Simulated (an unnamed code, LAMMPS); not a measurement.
# Relaxing a frame of liquid N-methylformamide from 298 K (117 atoms), part 2 of 2

Wanted: the relaxed structure of a frame of liquid N-methylformamide from 298 K (117 atoms) and its electronic structure.

unnamed code; Kohn-Sham DFT, PBE+D4, PAW (set soft_2), plane waves.

The cell: 26 C, 13 N, 13 O and 65 H. The network of contacts between molecules at the start is that of the classical potential that made the cell. The Brillouin zone is sampled at Γ only, in a cell whose shortest periodic width is 11 Å.

So far, density (g/cm³): step 5 (structure statistics after relaxation) 1.00.

## (6) Single point at the relaxed geometry

One more single point at the end of the walk gives the fuller output and checks the residual forces.

File input.yaml:

```yaml
crystal:
  lattice:
    - [10.8355, 0.0, 0.0]
    - [0.0, 10.8355, 0.0]
    - [0.0, 0.0, 10.8355]
  atoms:
    - { symbol: C, position: [0.58794, 0.52543, 0.19002] }
    - { symbol: "N", position: [0.67584, 0.42948, 0.22153] }
    - { symbol: C, position: [0.79578, 0.45089, 0.24201] }
    - { symbol: O, position: [0.84507, 0.55478, 0.24074] }
    - { symbol: H, position: [0.63044, 0.61551, 0.2069] }
    - { symbol: H, position: [0.50472, 0.51612, 0.24695] }
    - { symbol: H, position: [0.56156, 0.51978, 0.0921] }
    - { symbol: H, position: [0.64319, 0.34066, 0.22576] }
    - { symbol: H, position: [0.84886, 0.36586, 0.26058] }
    - { symbol: C, position: [0.09914, 0.56662, 0.00603] }
    - { symbol: "N", position: [0.01657, 0.65027, 0.07099] }
    - { symbol: C, position: [0.00779, 0.77031, 0.04454] }
    - { symbol: O, position: [0.06788, 0.82482, 0.96294] }
    - { symbol: H, position: [0.19593, 0.58446, 0.03089] }
    - { symbol: H, position: [0.0901, 0.57658, 0.90556] }
    - { symbol: H, position: [0.07581, 0.4716, 0.03141] }
    - { symbol: H, position: [0.96049, 0.61533, 0.13969] }
    - { symbol: H, position: [0.94016, 0.81953, 0.10333] }
    - { symbol: C, position: [0.82335, 0.94728, 0.37421] }
    - { symbol: "N", position: [0.7482, 0.04844, 0.41985] }
    - { symbol: C, position: [0.62574, 0.04325, 0.42692] }
    - { symbol: O, position: [0.56156, 0.95093, 0.39987] }
    - { symbol: H, position: [0.83438, 0.87453, 0.44415] }
    - { symbol: H, position: [0.9151, 0.98153, 0.34905] }
    - { symbol: H, position: [0.77935, 0.90569, 0.29299] }
    - { symbol: H, position: [0.78882, 0.12908, 0.44982] }
    - { symbol: H, position: [0.58341, 0.13028, 0.45872] }
    - { symbol: C, position: [0.98602, 0.1338, 0.82313] }
    - { symbol: "N", position: [0.00127, 0.08138, 0.94579] }
    - { symbol: C, position: [0.97893, 0.14388, 0.04977] }
    - { symbol: O, position: [0.93845, 0.25168, 0.05607] }
    - { symbol: H, position: [0.8897, 0.12832, 0.79159] }
    - { symbol: H, position: [0.04452, 0.08273, 0.75828] }
    - { symbol: H, position: [0.01502, 0.23075, 0.82392] }
    - { symbol: H, position: [0.03063, 0.9909, 0.95389] }
    - { symbol: H, position: [0.00199, 0.0908, 0.13395] }
    - { symbol: C, position: [0.63998, 0.61029, 0.50122] }
    - { symbol: "N", position: [0.54135, 0.6966, 0.47259] }
    - { symbol: C, position: [0.42213, 0.66436, 0.46836] }
    - { symbol: O, position: [0.37964, 0.55974, 0.4889] }
    - { symbol: H, position: [0.66614, 0.61471, 0.59908] }
    - { symbol: H, position: [0.72069, 0.631, 0.44376] }
    - { symbol: H, position: [0.60884, 0.51617, 0.48133] }
    - { symbol: H, position: [0.56242, 0.7866, 0.45052] }
    - { symbol: H, position: [0.36135, 0.74263, 0.44278] }
    - { symbol: C, position: [0.08696, 0.69347, 0.43812] }
    - { symbol: "N", position: [0.119, 0.75206, 0.55457] }
    - { symbol: C, position: [0.11301, 0.69379, 0.66328] }
    - { symbol: O, position: [0.07873, 0.58545, 0.6797] }
    - { symbol: H, position: [0.99435, 0.65241, 0.44174] }
    - { symbol: H, position: [0.15305, 0.61955, 0.41619] }
    - { symbol: H, position: [0.08872, 0.76327, 0.36508] }
    - { symbol: H, position: [0.14735, 0.84272, 0.55695] }
    - { symbol: H, position: [0.14007, 0.75277, 0.74229] }
    - { symbol: C, position: [0.39623, 0.54413, 0.82523] }
    - { symbol: "N", position: [0.35391, 0.45836, 0.73164] }
    - { symbol: C, position: [0.2857, 0.35845, 0.75616] }
    - { symbol: O, position: [0.25466, 0.32105, 0.86005] }
    - { symbol: H, position: [0.34621, 0.63226, 0.81823] }
    - { symbol: H, position: [0.49569, 0.56054, 0.81532] }
    - { symbol: H, position: [0.3782, 0.50438, 0.91638] }
    - { symbol: H, position: [0.36653, 0.48298, 0.64074] }
    - { symbol: H, position: [0.2579, 0.30786, 0.67176] }
    - { symbol: C, position: [0.67461, 0.29136, 0.83114] }
    - { symbol: "N", position: [0.76819, 0.363, 0.89545] }
    - { symbol: C, position: [0.77779, 0.48484, 0.88405] }
    - { symbol: O, position: [0.70885, 0.55044, 0.8187] }
    - { symbol: H, position: [0.67707, 0.19607, 0.86452] }
    - { symbol: H, position: [0.69065, 0.28994, 0.73099] }
    - { symbol: H, position: [0.5825, 0.3304, 0.84728] }
    - { symbol: H, position: [0.83244, 0.31844, 0.95098] }
    - { symbol: H, position: [0.85366, 0.52527, 0.9389] }
    - { symbol: C, position: [0.84876, 0.84502, 0.71621] }
    - { symbol: "N", position: [0.73814, 0.80109, 0.77736] }
    - { symbol: C, position: [0.63889, 0.87156, 0.7951] }
    - { symbol: O, position: [0.62928, 0.98296, 0.76795] }
    - { symbol: H, position: [0.87391, 0.78124, 0.64172] }
    - { symbol: H, position: [0.92655, 0.85023, 0.78093] }
    [... 33 atom lines left out ...]
    - { symbol: O, position: [0.20851, 0.99213, 0.61733] }
    - { symbol: H, position: [0.24074, 0.93819, 0.8649] }
    - { symbol: H, position: [0.2563, 0.10216, 0.8711] }
    - { symbol: H, position: [0.3722, 0.00623, 0.93702] }
    - { symbol: H, position: [0.47157, 0.01332, 0.74978] }
    - { symbol: H, position: [0.38944, 0.99451, 0.55851] }
kpoints:
  mp_grid: { grid: [1, 1, 1] }
hamiltonian:
  xc: pbe
  dispersion: d4
scf:
  occupations: { method: fermi_dirac, width: 0.05 }
output:
  forces: true
  stress: true
  populations: true
  dos:
    method: { smearing: { sigma: 0.1 } }
    de: 0.1
    projected: { site_lists: { C: [C], H: [H], "N": ["N"], O: [O] } }
  eigenvalues: true
  write_density: true
  write_potential: true
  volumetric_format: npy
  elf: true
```

Started as:

```
> dft run input.yaml --threads 4 --pin off --max-ram 8192MiB --backend cpu --events-out ev --progress --plain --runs-dir out
```

The job ended after 29 s (4 threads of Arm Neoverse N1, shared host; peak memory 1.3 GiB).

The program notes that the exchange-correlation potential is rough where the density is thin.

The run gave:

| Item | Value |
| --- | --- |
| free energy | -19941.3953 eV |
| free energy per atom | -170.4393 eV/atom |
| SCF cycles | 10 |
| pressure | -0.2274 GPa |
| r.m.s. force component | 0.00369 eV/Å |
| longest force | 0.02733 eV/Å |
| Fermi energy | 1.229 eV |
| gap (highest filled to lowest empty level) | 4.803 eV |
| spilling of the projection | 0.01389 |

Löwdin charges by element and coordination (they lack the spilled electrons, 0.037 e an atom on average):

| element | coordination | atoms | mean charge (e) | spread | least | most |
| --- | --- | --- | --- | --- | --- | --- |
| C | all | 26 | -0.0221 | 0.332 | -0.361 | 0.324 |
| C | 3 | 13 | 0.310 | 0.0065 | 0.300 | 0.324 |
| C | 4 | 13 | -0.354 | 0.004 | -0.361 | -0.346 |
| H | all | 65 | 0.219 | 0.0557 | 0.147 | 0.333 |
| N | all | 13 | -0.242 | 0.0077 | -0.259 | -0.225 |
| O | all | 13 | -0.475 | 0.0071 | -0.486 | -0.463 |

Density of states as counts of states in windows of 1 eV (from the Fermi level), total and the larger projections:

| from (eV) | to (eV) | total | C p | H s | O p | N p | C s |
| --- | --- | --- | --- | --- | --- | --- | --- |
| -18 | -15 | 0.0 | 0.0 | 0.0 | 0.0 | 0.0 | 0.0 |
| -15 | -14 | 25.6 | 1.6 | 5.9 | 0.1 | 6.4 | 10.6 |
| -14 | -13 | 0.4 | 0.0 | 0.1 | 0.0 | 0.1 | 0.2 |
| -13 | -12 | 0.0 | 0.0 | 0.0 | 0.0 | 0.0 | 0.0 |
| -12 | -11 | 15.2 | 1.4 | 3.6 | 1.1 | 5.1 | 2.1 |
| -11 | -10 | 21.2 | 5.7 | 5.0 | 1.1 | 5.4 | 2.2 |
| -10 | -9 | 15.6 | 6.2 | 3.8 | 0.9 | 3.2 | 1.0 |
| -9 | -8 | 12.7 | 4.3 | 1.6 | 2.8 | 2.7 | 0.2 |
| -8 | -7 | 43.6 | 17.4 | 6.5 | 7.6 | 9.2 | 0.3 |
| -7 | -6 | 36.2 | 15.3 | 8.5 | 8.2 | 2.6 | 0.1 |
| -6 | -5 | 37.5 | 16.5 | 7.5 | 9.7 | 2.7 | 0.1 |
| -5 | -4 | 0.0 | 0.0 | 0.0 | 0.0 | 0.0 | 0.0 |
| -4 | -3 | 11.4 | 0.4 | 1.1 | 6.1 | 3.4 | 0.0 |
| -3 | -2 | 40.6 | 1.6 | 3.6 | 23.2 | 11.3 | 0.1 |
| -2 | 2 | 0.0 | 0.0 | 0.0 | 0.0 | 0.0 | 0.0 |
| 2 | 3 | 28.0 | 13.4 | 2.2 | 5.1 | 4.3 | 0.5 |
| 3 | 4 | 11.9 | 1.3 | 4.1 | 0.2 | 0.3 | 1.4 |
| 4 | 5 | 23.9 | 3.1 | 7.1 | 0.3 | 0.5 | 1.9 |

Between -23 and -18 eV lie 52 more states.

The levels nearest the highest filled one (over half full), pooled over k-points and spins:

| level less the highest filled one (eV) | occupation |
| --- | --- |
| -0.188 | 2 |
| -0.167 | 2 |
| -0.152 | 2 |
| -0.114 | 2 |
| -0.0768 | 2 |
| 0 | 2 |
| 4.80 | 0 |
| 4.83 | 0 |
| 4.85 | 0 |
| 4.95 | 0 |
| 4.96 | 0 |
| 5.00 | 0 |

Valence density in the ac plane at fractional y = 0.006, with atoms of H and C and N and O within 0.2 Å of it. It is the smooth field of the valence electrons, not physical close to the nuclei.

Ten steps, logarithmic in the rise over the least value, from '0' (0.0 e/Å³) to '9' (5.7 e/Å³), each cell a mean:
```
664200012345310000000000000135
664201234677520000000000000135
432101356776420001111000000123
211001367775421123453210000011
111001245677654336887410000011
121001123688876447998521000011
111112334688875335776311111000
000146766777542112332111121000
000258998776421000110000111000
000258987777531000000000000000
000135664456631000111111000000
000012222234321122333333210000
000000111011111345655565421100
000001222100012567776777643210
001123554211113577765677665532
123445776433322355543455556642
136777776554421122211123334431
147987666654321000000011111110
135775444443210000000000000000
112332211221100000000000000000
111110000000000000000000000001
110000000000000000000000000011
111000000000000000000000000011
432100000111100000000000000123
```
Columns run along a (10.8 Å), rows up along c (10.8 Å). Atoms in or near the plane, at fractional coordinates: H at (0.03, 0.95), C at (0.23, 0.31), C at (0.31, 0.86), N at (0.38, 0.75), C at (0.32, 0.64), O at (0.21, 0.62), H at (0.37, 0.94), H at (0.47, 0.75), H at (0.39, 0.56).

Electrostatic potential energy in the ac plane at fractional y = 0.006, with atoms of H and C and N and O within 0.2 Å of it. With pseudopotentials it is smooth inside the atoms' cores, unlike the true potential.

Ten even steps from '_' (-42 eV) to '@' (6 eV), each cell a mean:
```
==--##@@@@@@@@@@@@@@##++%%@@@@@@@@@@@@@@@@@@@@@@@@@@@@@@@@%%
++==%%@@@@@@@@%%##**==__**@@@@@@@@@@@@@@@@@@@@@@@@@@@@@@@@%%
%%%%@@@@@@@@@@##::__..**%%@@@@@@@@@@@@@@@@@@@@@@@@@@@@@@@@@@
@@@@@@@@@@@@@@**..____**%%@@@@@@@@@@@@@@@@@@@@@@@@@@@@@@@@@@
@@@@@@@@@@@@@@%%**==--==**%%%%%%@@%%--::**@@@@@@@@@@@@@@@@@@
@@@@@@@@@@@@@@@@%%**..____--..**@@**____==@@@@@@@@@@@@@@@@@@
@@@@@@@@@@@@@@@@%%**..__..++==##@@%%++==%%@@@@@@@@@@@@@@@@@@
@@@@@@@@@@%%****++::..--##%%@@@@@@@@@@@@@@@@@@@@@@@@@@@@@@@@
@@@@@@@@%%::____..____--%%@@@@@@@@@@@@@@@@@@@@@@@@@@@@@@@@@@
@@@@@@@@%%::__..==::..==**%%@@@@@@@@@@@@@@@@@@@@@@@@@@@@@@@@
@@@@@@@@@@%%##%%%%%%##::::%%@@@@@@@@@@@@@@@@@@@@@@@@@@@@@@@@
@@@@@@@@@@@@@@@@@@@@@@%%%%@@@@@@@@@@%%%%@@@@@@@@@@@@@@@@@@@@
@@@@@@@@@@@@@@@@@@@@@@@@@@@@@@@@@@##====####**##%%@@@@@@@@@@
@@@@@@@@@@@@@@@@@@@@@@@@@@@@@@@@**--____====..::**%%%%@@@@@@
@@@@@@@@@@@@%%##%%@@@@@@@@@@@@%%++----==****--==++++####%%@@
@@@@@@@@%%**::::++%%@@%%%%@@@@@@%%%%%%%%%%%%%%##****##==**@@
@@@@%%++==::____--##%%%%%%%%@@@@@@@@@@@@@@@@@@@@%%%%%%%%%%@@
@@@@**....==::::**##%%%%@@@@@@@@@@@@@@@@@@@@@@@@@@@@@@@@@@@@
@@@@%%++++%%%%%%%%@@@@@@@@@@@@@@@@@@@@@@@@@@@@@@@@@@@@@@@@@@
@@@@@@@@@@@@@@@@@@@@@@@@@@@@@@@@@@@@@@@@@@@@@@@@@@@@@@@@@@@@
@@@@@@@@@@@@@@@@@@@@@@@@@@@@@@@@@@@@@@@@@@@@@@@@@@@@@@@@@@@@
@@@@@@@@@@@@@@@@@@@@@@@@@@@@@@@@@@@@@@@@@@@@@@@@@@@@@@@@@@@@
@@@@@@@@@@@@@@@@@@@@@@@@@@@@@@@@@@@@@@@@@@@@@@@@@@@@@@@@@@@@
%%%%@@@@@@@@@@@@@@@@@@@@@@@@@@@@@@@@@@@@@@@@@@@@@@@@@@@@@@@@
```
Columns run along a (10.8 Å; values clipped at the 3rd and 97th percentile), rows up along c (10.8 Å). Atoms in or near the plane, at fractional coordinates: H at (0.03, 0.95), C at (0.23, 0.31), C at (0.31, 0.86), N at (0.38, 0.75), C at (0.32, 0.64), O at (0.21, 0.62), H at (0.37, 0.94), H at (0.47, 0.75), H at (0.39, 0.56).

Mean Löwdin charges: C -0.02, H +0.22, N -0.24, O -0.47 e (they miss 1.4 % of the electrons, so they add up to more than the cell's charge). The largest share in the top eV of filled states is O p (57 % of the projected weight), and in the lowest eV of empty states C p (50 % of the projected weight).

The surroundings of H51, picked at random, nearest first, numbered as they follow in the input and with coordinates relative to it.

| atom | x | y | z | distance (Å) | bonds | Löwdin charge (e) |
| --- | --- | --- | --- | --- | --- | --- |
| H51 | 0.00 | 0.00 | 0.00 | 0.00 | 1 | 0.20 |
| C46 | -0.72 | 0.80 | 0.24 | 1.10 | 4 | -0.36 |
| H50 | -1.72 | 0.36 | 0.28 | 1.78 | 1 | 0.20 |
| H52 | -0.70 | 1.56 | -0.55 | 1.79 | 1 | 0.21 |
| N47 | -0.37 | 1.44 | 1.50 | 2.11 | 3 | -0.25 |
| H45 | 2.26 | 1.33 | 0.29 | 2.64 | 1 | 0.15 |
| O40 | 2.46 | -0.65 | 0.79 | 2.66 | 1 | -0.48 |
| C48 | -0.43 | 0.80 | 2.68 | 2.83 | 3 | 0.31 |
| H53 | -0.06 | 2.42 | 1.53 | 2.86 | 1 | 0.32 |
| H107 | -1.32 | -1.76 | 1.86 | 2.88 | 1 | 0.32 |
| O49 | -0.81 | -0.37 | 2.86 | 2.99 | 1 | -0.46 |
| C39 | 2.92 | 0.49 | 0.57 | 3.01 | 3 | 0.31 |
| H106 | 0.03 | -3.06 | 0.45 | 3.09 | 1 | 0.20 |
| H86 | 1.79 | 1.38 | -2.20 | 3.15 | 1 | 0.18 |

The column of bonds counts only the pairs H-C within 1.34 Å, H-N within 1.27 Å, C-N within 1.79 Å, C-O within 1.68 Å; other neighbours, such as metal atoms beside each other in a compound, aren't counted, and periodic images can show an atom twice.

## (7) Another try, on a changed input

A doubtful change is made on purpose, to see how the program answers.

This step: Kohn-Sham DFT, scan0x+D4, PAW (set soft_2), plane waves (unnamed code).

File input.yaml:

```yaml
crystal:
  lattice:
    - [10.8355, 0.0, 0.0]
    - [0.0, 10.8355, 0.0]
    - [0.0, 0.0, 10.8355]
  atoms:
    [... the 117 atom lines of step 3 ...]
kpoints:
  mp_grid: { grid: [1, 1, 1] }
hamiltonian:
  xc: scan0x
  dispersion: d4
scf:
  occupations: { method: fermi_dirac, width: 0.05 }
  max_iter: 75
output:
  forces: true
```

Run time: 0.04 s. Hardware: 4 threads; peak memory 0.021 GiB.

The program refused the input before any cycle.

The program's message: “Error: YAML parse error: error: line 127 column 7: hamiltonian.xc: unknown variant `scan0x`, expected one of `lda`, `lda-pw`, `pw92`, `pbe`, `pbesol`, `rpbe`, `revpbe`, `blyp`, `pbe0`, `revpbe0`, `b3l …”

The fault in the input: an unknown functional (hamiltonian.xc = "scan0x"). The fix is to type the functional by a name that the program lists.

## (8) With scf.occupations.method = "cold"

Changed here: scf.occupations.method = "cold".

This step: Kohn-Sham DFT, PBE+D4, PAW (set soft_2), plane waves (unnamed code).

input.yaml, the sections that differ from step 7:

```yaml
hamiltonian:
  xc: pbe
  dispersion: d4
scf:
  occupations: { method: cold, width: 0.05 }
output:
  forces: true
  stress: true
  populations: true
  dos:
    method: { smearing: { sigma: 0.15 } }
    de: 0.1
    projected: { site_lists: { C: [C], H: [H], "N": ["N"], O: [O] } }
  eigenvalues: true
# crystal, kpoints: as in step 7
```

Wall time 28 s (4 threads); peak memory 1.3 GiB; 1.8 min of CPU time.

Geometry and reference: those of the single point at the start.

Forces differ from those of the single point at the start by 0 meV/Å r.m.s., 0 % of their size. It took 1.0 times the reference's time (shared host, so rough). The change had no effect here: energy, forces and cycles are those of the reference.

## (9) What came out

```json
{"energy change in the relaxation": "-45.11 meV/atom", "r.m.s. displacement": "0.996 Å", "largest displacement": "2.251 Å", "free energy per atom": "-170.4393 eV/atom", "pressure": "-0.2274 GPa", "r.m.s. force component": "0.00369 eV/Å", "gap (highest filled to lowest empty level)": "4.803 eV", "wall time of the 4 DFT runs": "19 min"}
```

Relaxation lowers the energy by 45.1 meV/atom and moves atoms by 1.00 Å r.m.s.; the r.m.s. force component goes from 0.98 to 0.0037 eV/Å, the pressure goes from 1.9 to -0.23 GPa, and the gap from 4.31 to 4.80 eV. By the final cutoffs no bond was broken or made. First to last step the energy falls by 5.277 eV; the largest move, 2.25 Å, is that of O112. The C-O bonds change most in mean length: from 1.216 Å (spread 0.020) to 1.246 Å (spread 0.004). With the cutoffs above, 50 % of C atoms have 3 and as many 4, all H atoms have 1, all N atoms have 3 and all O atoms have 1 bonded neighbour. Between filled and empty levels lie 4.80 eV (at Γ alone); a semilocal functional tends to put such gaps too low. In a disordered cell it changes from sample to sample and from frame to frame.

What to keep in mind: The network of contacts between molecules at the start is that of the classical potential that made the cell; in DFT atoms moved by 1.00 Å r.m.s.

[Logs are printed without paths, hosts, clocks, repeated set-up lines and the standing remarks that a program may print on its own settings, such as how far it seeks lower states.]

[Hosts, paths, dates, database ids (printed as entryN), source tags and the programs' standing remarks are cut or masked in the printed files.]
